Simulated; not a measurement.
# Phonons of Ag-Ir-Ag stack of (100) layers

The plan: relax Ag-Ir-Ag stack of (100) layers, check its phonons, and, if the lattice is stable, compute its Eliashberg function and ρ(T).

Main program and level: unnamed code; DFT PBE, scalar-relativistic, plane waves, PAW; PAW set soft_1.

## 1. The starting structure

The cell holds 3 atoms: 2 Ag and 1 Ir. Its edges and angles: a = 2.715 Å, b = 2.715 Å, c = 14.840 Å, α = 90.0°, β = 90.0°, γ = 90.0°. Vacuum lies along c.

## 2. Rough relaxation

Large forces or a large pressure at the start call for a first relaxation with loose thresholds.

Contents of input.yaml:

```yaml
crystal:
  lattice:
    - [2.71529, 0.0, 0.0]
    - [0.0, 2.71529, 0.0]
    - [0.0, 0.0, 14.84]
  atoms:
    - { symbol: Ag, position: [0.0, 0.0, 0.37061995] }
    - { symbol: Ir, position: [0.5, 0.5, 0.5] }
    - { symbol: Ag, position: [0.0, 0.0, 0.62938005] }
  periodic: [true, true, false]
kpoints:
  mp_grid: { grid: [8, 8, 1] }
hamiltonian:
  xc: pbe
  pseudopotentials: { kind: paw, paw: { folder: soft_1 } }
scf:
  occupations: { method: gaussian, width: 0.1 }
output:
  forces: true
  stress: true
  eigenvalues: true
relax:
  adjacent_minimum: "off"
  f_tol: 0.05
  max_steps: 80
  cell: { stress_2d_tol: 0.02 }
```

Run with:

```bash
> dft run input.yaml --threads 4 --pin off --max-ram 12288MiB --backend cpu --events-out ev --progress --plain --runs-dir out
```

Numbers of over 12 decimals in the logs are rounded to 6 here.

The program printed:

```text
Warning: crystal.periodic: the lattice vector that does not repeat stood 0.000° off the slab's normal, 14.840 Å along it as the deck builds it. The run solves the slab on a vector along the normal, 31.480 Å long, with every atom where it was (on the deck's vector they left 11.00 Å outside them, and the widest stretch free of ions among them is 1.92 Å). A fractional position that the run reports is one of the run's ce [...]
The last accepted step is kept in <dir> (removed where the run ends without a failure and the disk answers)
crystal.periodic: the lattice vector that does not repeat stood 0.000° off the slab's normal, 14.840 Å along it as the deck builds it. The run solves the slab on a vector along the normal, 31.480 Å long, with every atom where it was (on the deck's vector they left 11.00 Å outside them, and the widest stretch free of ions among them is 1.92 Å). A fractional position that the run reports is one of the run's cell, which [...]
Engine: dft, aarch64-unknown-linux-gnu
Pseudopotentials: kind: paw
Pseudopotential: Ag, paw, valence charge 19, recommended cutoff 420 eV (normal), soft_1/Ag.paw
Pseudopotential: Ir, paw, valence charge 17, recommended cutoff 420 eV (normal), soft_1/Ir.paw
Functional definition: PBE
  parameter kappa = 0.804
  parameter beta = 0.066725
  exchange = pbe_x(kappa = kappa, mu = beta*pi^2/3)
  correlation = pbe_c(beta = beta)
Crystal: 3 atoms, lattice volume = 232.096 Å³
Basis set: ecut = 420 eV, 4597 PW (Γ), exchange–correlation on 40×40×432 points (8 copies of the dense FFT grid, shifted against one another)
Bands: 33, of which v1, the nominal top of the filled ones, is band 28 counted from 1 (27 counted from 0)
Symmetry: 16 space group operations
Space group: P4/mmm (ITA 123), of the structure as read, at distance tolerance 6.1e-5 Å
k-points: 15 of 64
Non-local potential: Ag, projectors of the file, l = 0: 3, l = 1: 2, l = 2: 2, l = 3: 1
Non-local potential: Ir, projectors of the file, l = 0: 3, l = 1: 2, l = 2: 2, l = 3: 1
PAW form: soft (Blöchl's): semilocal exchange-correlation on the pseudo side does not see the compensation charge
PAW one-centre angular grid: Ag, 590 points (default); XC on 64 Gauss nodes
PAW one-centre angular grid: Ir, 590 points (default); XC on 64 Gauss nodes
Initial density: superposition of atomic densities (neutral atoms: chi_scale 0, normalization atom)
Initial wavefunctions: pseudopotential atomic-orbital guess
Functional: x = pbe(κ = 0.804, μ = 0.219515), c = pbe(β = 0.066725)
SCF iter   1: F=—  HF=-27117.922799 eV  |F-HF|=—  |Δ(HF+E_count)|=         —  Δρ=5.08e-2  dr2=2.02e1  ethr=3.10e-3  ⟨swp⟩=14.9  Hψ=3826  notcnv=0
preconditioner: auto → LDOS  [metal: Δε(μ)=0.067 eV  Ē_g=8.072 eV  σ=0.100 eV  W_gap=0.35  n_scr=20 (ndim 8)  ℏωp=13.6 eV  f_vac=0.756  D(μ)=4.67/eV (n_scr^D=18)  β→1.0]
SCF iter   2: F=—  HF=-27116.704822 eV  |F-HF|=—  |Δ(HF+E_count)|=    1.22e0  Δρ=3.75e-2  dr2=5.58e0  ethr=3.10e-3  ⟨swp⟩=4.3  Hψ=1329  notcnv=0  defer=13
SCF iter   3: F=—  HF=-27116.105830 eV  |F-HF|=—  |Δ(HF+E_count)|=   5.99e-1  Δρ=2.12e-2  dr2=4.38e0  ethr=3.10e-3  ⟨swp⟩=3.4  Hψ=1172  notcnv=0  defer=12
SCF iter   4: F=—  HF=-27115.786858 eV  |F-HF|=—  |Δ(HF+E_count)|=   3.19e-1  Δρ=1.23e-2  dr2=4.50e-1  ethr=3.10e-3  ⟨swp⟩=2.5  Hψ=781  notcnv=0  defer=12
SCF iter   5: F=—  HF=-27115.715406 eV  |F-HF|=—  |Δ(HF+E_count)|=   7.15e-2  Δρ=3.16e-3  dr2=4.79e-2  ethr=8.19e-4  ⟨swp⟩=3.1  Hψ=1070  notcnv=0  defer=11
SCF iter   6: F=—  HF=-27115.711152 eV  |F-HF|=—  |Δ(HF+E_count)|=   4.25e-3  Δρ=8.29e-4  dr2=3.74e-3  ethr=8.70e-5  ⟨swp⟩=3.5  Hψ=1051  notcnv=0  defer=11
SCF iter   7: F=—  HF=-27115.711080 eV  |F-HF|=—  |Δ(HF+E_count)|=   7.20e-5  Δρ=5.35e-4  dr2=6.74e-4  ethr=6.81e-6  ⟨swp⟩=3.5  Hψ=1078  notcnv=0  defer=11
SCF iter   8: F=—  HF=-27115.711011 eV  |F-HF|=—  |Δ(HF+E_count)|=   6.90e-5  Δρ=1.56e-4  dr2=8.71e-5  ethr=1.23e-6  ⟨swp⟩=3.9  Hψ=1119  notcnv=0  defer=11
SCF iter   9: F=—  HF=-27115.711024 eV  |F-HF|=—  |Δ(HF+E_count)|=   1.32e-5  Δρ=3.90e-5  dr2=2.46e-6  ethr=1.58e-7  ⟨swp⟩=3.6  Hψ=1034  notcnv=0  defer=11
SCF iter  10: F=—  HF=-27115.711030 eV  |F-HF|=—  |Δ(HF+E_count)|=   5.17e-6  Δρ=5.94e-6  dr2=1.12e-7  ethr=4.47e-9  ⟨swp⟩=3.7  Hψ=1159  notcnv=0  defer=11
iter 11 did not close the SCF: its close was put off until two iterations running show no level that it waits for move by more than its bar (scf_convergence_deferred on its scf_iter line)
SCF iter  11: F=-27115.711030 eV  HF=-27115.711030 eV  |F-HF|=1.14e-8  |Δ(HF+E_count)|=   2.92e-7  Δρ=1.75e-6  dr2=1.31e-8  ethr=1.82e-10  ⟨swp⟩=17.3  Hψ=3104  notcnv=0
iter 12 did not close the SCF: its close was put off until two iterations running show no level that it waits for move by more than its bar (scf_convergence_deferred on its scf_iter line)
SCF iter  12: F=-27115.711030 eV  HF=-27115.711030 eV  |F-HF|=1.67e-9  |Δ(HF+E_count)|=   1.73e-8  Δρ=9.86e-7  dr2=2.94e-9  ethr=2.39e-11  ⟨swp⟩=5.3  Hψ=2105  notcnv=0
SCF iter  13: F=-27115.711030 eV  HF=-27115.711030 eV  |F-HF|=2.51e-9  |Δ(HF+E_count)|=  6.77e-10  Δρ=1.75e-7  dr2=5.48e-11  ethr=5.35e-12  ⟨swp⟩=4.8  Hψ=1958  notcnv=0
SCF 1 converged in 13 iterations: F = -27115.711030 eV  dr2 = 5.48e-11
  greatest PAW one-centre occupation: 1.001 electrons in one spin orbital (limit 2), on the Ag atom at site 2 (counted from 0), in its partial waves of l = 0
relax step   1: F+E_penalty+E_count = -27115.71102996 eV  Δ(F+E_penalty+E_count) = +0.000e0 eV  max|allowed force component| = 1.558e0 eV/Å  Δτ_max = 0.0000 Å  P = +10.042 N/m  Ω = 232.096 Å³  fix = [c, alpha, beta]  reactions: c +0.000 N/m  (13 SCF iters, dr2 threshold 1.00e-7 eV, accepted)
Crystal: 3 atoms, lattice volume = 239.403 Å³
Basis set: ecut = 420 eV, 4765 PW (Γ), exchange–correlation on 40×40×432 points (8 copies of the dense FFT grid, shifted against one another)
Initial density: handed on by an earlier stage of this run
Initial wavefunctions: those handed on with the density
iter 1 solved again at ethr=6.41e-4 eV; its pass at ethr=3.10e-3 eV (dr2=3.53e-1 eV) is discarded
SCF iter   1: F=—  HF=-27116.082075 eV  |F-HF|=—  |Δ(HF+E_count)|=         —  Δρ=8.46e-3  dr2=3.67e-1  ethr=6.41e-4  ⟨swp⟩=2.1  Hψ=3467  notcnv=0
preconditioner: auto → LDOS  [metal: Δε(μ)=0.041 eV  Ē_g=7.634 eV  σ=0.100 eV  W_gap=0.23  n_scr=20 (ndim 8)  ℏωp=13.4 eV  f_vac=0.746  D(μ)=5.08/eV (n_scr^D=18)  β→1.0]
SCF iter   2: F=—  HF=-27116.066821 eV  |F-HF|=—  |Δ(HF+E_count)|=   1.53e-2  Δρ=5.37e-3  dr2=3.05e-1  ethr=6.41e-4  ⟨swp⟩=2.9  Hψ=871  notcnv=0
[...]
iter 1 solved again at ethr=2.22e-5 eV; its pass at ethr=3.10e-3 eV (dr2=1.22e-2 eV) is discarded
SCF iter   1: F=—  HF=-27116.051229 eV  |F-HF|=—  |Δ(HF+E_count)|=         —  Δρ=1.20e-3  dr2=1.14e-2  ethr=2.22e-5  ⟨swp⟩=3.5  Hψ=3312  notcnv=0
preconditioner: auto → LDOS  [metal: Δε(μ)=0.039 eV  Ē_g=7.604 eV  σ=0.100 eV  W_gap=0.21  n_scr=20 (ndim 8)  ℏωp=13.5 eV  f_vac=0.744  D(μ)=5.18/eV (n_scr^D=18)  β→1.0]
SCF iter   2: F=—  HF=-27116.050519 eV  |F-HF|=—  |Δ(HF+E_count)|=   7.10e-4  Δρ=8.87e-4  dr2=2.48e-3  ethr=2.07e-5  ⟨swp⟩=2.5  Hψ=773  notcnv=0
SCF iter   3: F=—  HF=-27116.050363 eV  |F-HF|=—  |Δ(HF+E_count)|=   1.55e-4  Δρ=5.47e-4  dr2=1.79e-3  ethr=4.51e-6  ⟨swp⟩=3.2  Hψ=1052  notcnv=0
SCF iter   4: F=—  HF=-27116.050169 eV  |F-HF|=—  |Δ(HF+E_count)|=   1.95e-4  Δρ=1.22e-4  dr2=4.67e-5  ethr=3.25e-6  ⟨swp⟩=2.7  Hψ=749  notcnv=0
SCF iter   5: F=—  HF=-27116.050195 eV  |F-HF|=—  |Δ(HF+E_count)|=   2.59e-5  Δρ=4.20e-5  dr2=1.66e-5  ethr=8.48e-8  ⟨swp⟩=3.7  Hψ=1139  notcnv=0
SCF iter   6: F=—  HF=-27116.050198 eV  |F-HF|=—  |Δ(HF+E_count)|=   3.75e-6  Δρ=2.22e-5  dr2=3.95e-6  ethr=3.01e-8  ⟨swp⟩=1.5  Hψ=616  notcnv=0
SCF iter   7: F=-27116.050200 eV  HF=-27116.050200 eV  |F-HF|=1.93e-7  |Δ(HF+E_count)|=   1.44e-6  Δρ=4.47e-6  dr2=6.89e-8  ethr=5.45e-10  ⟨swp⟩=11.1  Hψ=3366  notcnv=0
SCF 3 converged in 7 iterations: F = -27116.050200 eV  dr2 = 6.89e-8
relax step   3: F+E_penalty+E_count = -27116.05020006 eV  Δ(F+E_penalty+E_count) = -1.610e-2 eV  max|allowed force component| = 5.025e-2 eV/Å  Δτ_max = 0.0225 Å  P = -1.365 N/m  Ω = 235.622 Å³  energy of the carried Pulay correction = -5.614e-4 eV  fix = [c, alpha, beta]  reactions: c +0.000 N/m  (7 SCF iters, dr2 threshold 3.00e-7 eV, accepted)
[...]
relax step   4: F+E_penalty+E_count = -27116.05972853 eV  Δ(F+E_penalty+E_count) = -9.528e-3 eV  max|allowed force component| = 1.905e-3 eV/Å  Δτ_max = 0.0660 Å  P = +1.096 N/m  Ω = 227.250 Å³  energy of the carried Pulay correction = +7.950e-4 eV  fix = [c, alpha, beta]  reactions: c +0.000 N/m  (7 SCF iters, dr2 threshold 3.00e-7 eV, accepted)
[...]
relax step   5: F+E_penalty+E_count = -27116.06210780 eV  Δ(F+E_penalty+E_count) = -2.379e-3 eV  max|allowed force component| = 1.307e-2 eV/Å  Δτ_max = 0.0131 Å  P = -0.055 N/m  Ω = 229.888 Å³  energy of the carried Pulay correction = +3.588e-4 eV  fix = [c, alpha, beta]  reactions: c +0.000 N/m  (6 SCF iters, dr2 threshold 3.00e-7 eV, accepted)
[...]
relax step   6: F+E_penalty+E_count = -27116.06213737 eV  Δ(F+E_penalty+E_count) = -2.957e-5 eV  max|allowed force component| = 1.449e-3 eV/Å  Δτ_max = 0.0037 Å  P = +0.012 N/m  Ω = 229.953 Å³  energy of the carried Pulay correction = +3.481e-4 eV  fix = [c, alpha, beta]  reactions: c +0.000 N/m  (6 SCF iters, dr2 threshold 3.96e-9 eV, accepted)
Initial wavefunctions: pseudopotential atomic-orbital guess (no wavefunctions were taken with the density)
iter 1 solved again at ethr=7.83e-7 eV; its pass at ethr=3.10e-3 eV (dr2=4.30e-4 eV) is discarded
SCF iter   1: F=—  HF=-27116.061758 eV  |F-HF|=—  |Δ(HF+E_count)|=         —  Δρ=1.44e-5  dr2=9.07e-8  ethr=7.83e-7  ⟨swp⟩=5.7  Hψ=5554  notcnv=0
eigensolver tolerance schedule: the retry pair's looser diagonalisation over-reported the residual by 4744.68 of it (diagonalisation noise at an unbounded share of the residual, at the tolerance the schedule requests for it); recorded, not acted on — ethr = c·dr2/N_el stays at c = 1.0e-1
preconditioner: auto → LDOS  [metal: Δε(μ)=0.039 eV  Ē_g=7.723 eV  σ=0.100 eV  W_gap=0.22  n_scr=20 (ndim 8)  ℏωp=13.6 eV  f_vac=0.741  D(μ)=4.61/eV (n_scr^D=18)  β→1.0]
SCF iter   2: F=—  HF=-27116.061819 eV  |F-HF|=—  |Δ(HF+E_count)|=   6.07e-5  Δρ=8.63e-6  dr2=1.27e-7  ethr=1.65e-10  ⟨swp⟩=5.6  Hψ=1820  notcnv=0
SCF iter   3: F=—  HF=-27116.061819 eV  |F-HF|=—  |Δ(HF+E_count)|=   3.47e-8  Δρ=2.03e-6  dr2=1.39e-8  ethr=1.65e-10  ⟨swp⟩=2.7  Hψ=1005  notcnv=0
SCF iter   4: F=—  HF=-27116.061819 eV  |F-HF|=—  |Δ(HF+E_count)|=   7.79e-9  Δρ=5.93e-7  dr2=1.68e-9  ethr=2.52e-11  ⟨swp⟩=3.6  Hψ=1075  notcnv=0
SCF iter   5: F=—  HF=-27116.061819 eV  |F-HF|=—  |Δ(HF+E_count)|=  3.38e-10  Δρ=2.48e-7  dr2=7.01e-10  ethr=3.06e-12  ⟨swp⟩=3.3  Hψ=1005  notcnv=0
SCF iter   6: F=—  HF=-27116.061819 eV  |F-HF|=—  |Δ(HF+E_count)|=   2.55e-9  Δρ=8.58e-8  dr2=1.91e-11  ethr=1.27e-12  ⟨swp⟩=2.8  Hψ=822  notcnv=0
SCF iter   7: F=-27116.061819 eV  HF=-27116.061819 eV  |F-HF|=4.00e-11  |Δ(HF+E_count)|=  5.60e-10  Δρ=2.58e-8  dr2=1.17e-12  ethr=1.00e-12  ⟨swp⟩=14.0  Hψ=3887  notcnv=0
SCF 7 converged in 7 iterations: F = -27116.061819 eV  dr2 = 1.17e-12
relax step   7: F+E_penalty+E_count = -27116.06181868 eV  Δ(F+E_penalty+E_count) = +3.187e-4 eV  max|allowed force component| = 1.510e-3 eV/Å  Δτ_max = 0.0000 Å  P = +0.002 N/m  Ω = 229.953 Å³  fix = [c, alpha, beta]  reactions: c +0.000 N/m  stress off target by 2.43e-3 N/m on what of the cell is left free  SCF on the basis re-selected at this cell (its energy is not comparable with the rows above)  (7 SCF iters)
basis re-selected at this cell: Δ(F+E_penalty+E_count) = +3.187e-4 eV, ΔP = -0.010 N/m vs the last step (what re-selecting the basis moved, of the pressure what is left beyond the Pulay correction that the steps carried, after the strain that the cell walked since its last selection, with what the two solves' SCF thresholds leave and, on support functions, any second-order correction that the steps lacked; it is no m [...]
SCF converged after 7 iterations
Free energy (F): -27116.061819 eV
Harris-Foulkes:  -27116.061819 eV  (|F-HF|=4.00e-11)
Internal energy: -27116.038748 eV  (E = F + TS)
E sigma→0 (E₀):  -27116.050283 eV
Entropy (-TS):   -0.023071 eV (-7.690 meV/atom)
Fermi energy:    -4.781419 eV
--- Per-component energies (eV) ---
  E_band       = -1877.226182
  E_kinetic    = 1475.317114
  E_local      = -220190.484002  (includes V_loc(G=0)·N_el)
  E_nonlocal   = 254.788561
  E_hartree    = 109261.010703
  E_xc         = -546.152600
  E_vxc        = -656.226367  (∫ρ·V_xc dr)
  E_paw        = -17177.045042  (= ΣΔE_a)
  E_vpaw       = -1282.643929  (= ΣTr[D̂ρ^β])
  E_aug_tail   = 0.001148  (compensation charges beyond the density's cutoff)
  E_ewald      = 99806.525371
  E_smearing   = -0.023071  (= −TS)
  E_closure    = -0.000000  (closes the sum)
  Σ components = -27116.061819   (vs F -27116.061819, Δ=0.00e0)
--- Forces (eV/Å), atoms counted from 1 ---
  atom   1  Ag     0.00000000     0.00000000    -0.00151015
  atom   2  Ir     0.00000000    -0.00000000     0.00000000
  atom   3  Ag     0.00000000     0.00000000     0.00151015
  max |Σ_I F_I| component: 6.31e-30 eV/Å
--- 2D stress c σ (N/m, compression-positive) ---
        0.002427       0.000000       0.000000
        0.000000       0.002427       0.000000
        0.000000       0.000000       0.000000
  P = ½ c Tr σ = 0.0024 N/m
--- Band table (eV; the first three rows and the last of 15) ---
  k-point 0: bands = [... 24 lower, -7.4442, -7.4324, -5.4335, -4.8033, -4.8033, -3.8619, -3.8324, -0.2885, ... 1 higher]
  k-point 1: bands = [... 24 lower, -7.6082, -7.6053, -5.4751, -4.9370, -4.7607, -4.1809, -2.7533, 0.0151, ... 1 higher]
  k-point 2: bands = [... 24 lower, -7.9334, -6.9249, -5.7723, -4.9101, -4.6787, -3.8373, -1.1133, 0.9145, ... 1 higher]
  k-point 14: bands = [... 24 lower, -6.6020, -5.0660, -2.2176, -0.7575, -0.7575, 2.2034, 2.2034, 4.0309, ... 1 higher]
--- Relaxed structure (6 steps of the walk, 6 accepted, 1 SCFs on fresh bases) ---
  F+E_penalty+E_count = -27116.06181868 eV   max|allowed force component| = 1.510e-3 eV/Å   (the final SCF, on the basis selected at the relaxed cell)
  cell:  # Å, volume = 229.9534 Å³
    - [2.702729, 0, 0.0]
    - [0, 2.702729, 0.0]
    - [0.0, 0.0, 31.479999768]
  atoms:
    - { symbol: Ag, position: [0, 0, 0.166253] }
    - { symbol: Ir, position: [0.5, 0.5, 0.235705] }
    - { symbol: Ag, position: [0, 0, 0.305157] }
```

Wall time 18 s (4 threads of Arm Neoverse V1, shared host); peak memory 0.54 GiB.

Relaxation path:

```
step  energy less that of the first step (eV)  largest force component (eV/Å)  volume (Å³)
   1                                   0.0000                          1.5584       232.10
   2                                  -0.3231                          0.0274       239.40
   3                                  -0.3392                          0.0502       235.62
   4                                  -0.3487                          0.0019       227.25
   5                                  -0.3511                          0.0131       229.89
   6                                  -0.3511                          0.0014       229.95
  7*                                  -0.3508                          0.0015       229.95
```

Relaxation steps marked * repeat the geometry before them on a plane-wave basis chosen anew for their cell, so energy and pressure can jump there.

The run keeps the 16 symmetry operations that it works with, so distortions that break them were not tested.

| cell as run | before | after | change |
| --- | --- | --- | --- |
| a (Å) | 2.715 | 2.703 | -0.5 % |
| b (Å) | 2.715 | 2.703 | -0.5 % |

The atoms that moved most (Å, along periodic axes as changes of fractional coordinates times the final cell, across vacuum about the mean position):

```csv
atom,dx,dy,dz,length
Ag1,0.000,0.000,-0.266,0.266
Ag3,0.000,0.000,0.266,0.266
```

Final coordinates:

```xyz
3
Lattice="2.7027 0.0000 0.0000 0.0000 2.7027 0.0000 0.0000 0.0000 31.4800" Properties=species:S:1:pos:R:3
Ag    0.0000    0.0000    5.2336
Ir    1.3514    1.3514    7.4200
Ag    0.0000    0.0000    9.6064
```

Numbers from this step:

- metallic on mesh: yes
- gap on the k-mesh: 0 eV

The relaxation ends with a largest force component of 0.0015 eV/Å.

## 3. Relaxing cell and atoms

Lattice constant and positions set the bands and the force constants, so the cell is relaxed first.

input.yaml, the sections that differ from step 2:

```yaml
crystal:
  lattice:
    - [2.702729347, 0.0, 0.0]
    - [0.0, 2.702729347, 0.0]
    - [0.0, 0.0, 31.479999768]
  atoms:
    - { symbol: Ag, position: [0.0, 0.0, 0.1662530777] }
    - { symbol: Ir, position: [0.5, 0.5, 0.2357052114] }
    - { symbol: Ag, position: [0.0, 0.0, 0.3051573451] }
  periodic: [true, true, false]
kpoints:
  mp_grid: { grid: [12, 12, 1] }
relax:
  adjacent_minimum: "off"
  f_tol: 0.005
  max_steps: 80
  cell: { stress_2d_tol: 0.02 }
# hamiltonian, scf, output: as in step 2
```

The program printed:

```text
[the first part of the log is left out]
  E_vxc        = -656.274349  (∫ρ·V_xc dr)
  E_paw        = -17176.816151  (= ΣΔE_a)
  E_vpaw       = -1282.239582  (= ΣTr[D̂ρ^β])
  E_aug_tail   = 0.001147  (compensation charges beyond the density's cutoff)
  E_ewald      = 104067.437024
  E_smearing   = -0.018781  (= −TS)
  E_closure    = -0.000000  (closes the sum)
  Σ components = -27116.063892   (vs F -27116.063892, Δ=0.00e0)
--- Forces (eV/Å), atoms counted from 1 ---
  atom   1  Ag     0.00000000     0.00000000     0.00036188
[...]
-0.015577       0.000000       0.000000
        0.000000      -0.015577       0.000000
        0.000000       0.000000       0.000000
  P = ½ c Tr σ = -0.0156 N/m
--- Band table (eV; the first three rows and the last of 28) ---
[...]
--- Relaxed structure (4 steps of the walk, 4 accepted, 1 SCFs on fresh bases) ---
[...]
cell:  # Å, volume = 240.8057 Å³
    - [2.720123, 0, 0.0]
    - [0, 2.720123, 0.0]
    - [0.0, 0.0, 32.545413]
  atoms:
    - { symbol: Ag, position: [0, 0, 0.162067] }
    - { symbol: Ir, position: [0.500000, 0.500000, 0.227989] }
    - { symbol: Ag, position: [0, 0, 0.293911] }
```

The job ended after 23 s (4 threads; peak memory 0.59 GiB).

Step by step:

```
step  energy less that of the first step (eV)  largest force component (eV/Å)  volume (Å³)
   1                                   0.0000                          0.0990       237.74
   2                                  -0.0012                          0.1295       239.52
   3                                  -0.0044                          0.0187       241.76
   4                                  -0.0049                          0.0003       240.81
   5                                  -0.0053                          0.0004       240.81
```

The log counts 1 steps on a newly chosen plane-wave basis, not all of them marked here; energy and pressure can jump at such steps.

```csv
cell as run,before,after,change
a (Å),2.703,2.720,+0.6 %
b (Å),2.703,2.720,+0.6 %
```

The atoms that moved most (Å, along periodic axes as changes of fractional coordinates times the final cell, across vacuum about the mean position):

```csv
atom,dx,dy,dz,length
Ag1,0.000,0.000,0.041,0.041
Ag3,0.000,0.000,-0.041,0.041
```

Final coordinates:

```xyz
3
Lattice="2.7201 0.0000 0.0000 0.0000 2.7201 0.0000 0.0000 0.0000 32.5454" Properties=species:S:1:pos:R:3
Ag    0.0000    0.0000    5.2746
Ir    1.3601    1.3601    7.4200
Ag    0.0000    0.0000    9.5654
```

The relaxation ends with a largest force component of 3.6e-4 eV/Å.

(Continued in part 2 of 3.)

[Logs are printed without paths, hosts, clocks, repeated set-up lines and the standing remarks that a program may print on its own settings, such as how far it seeks lower states.]

[Hosts, paths, dates, database ids (printed as entryN), source tags and the programs' standing remarks are cut or masked in the printed files.]
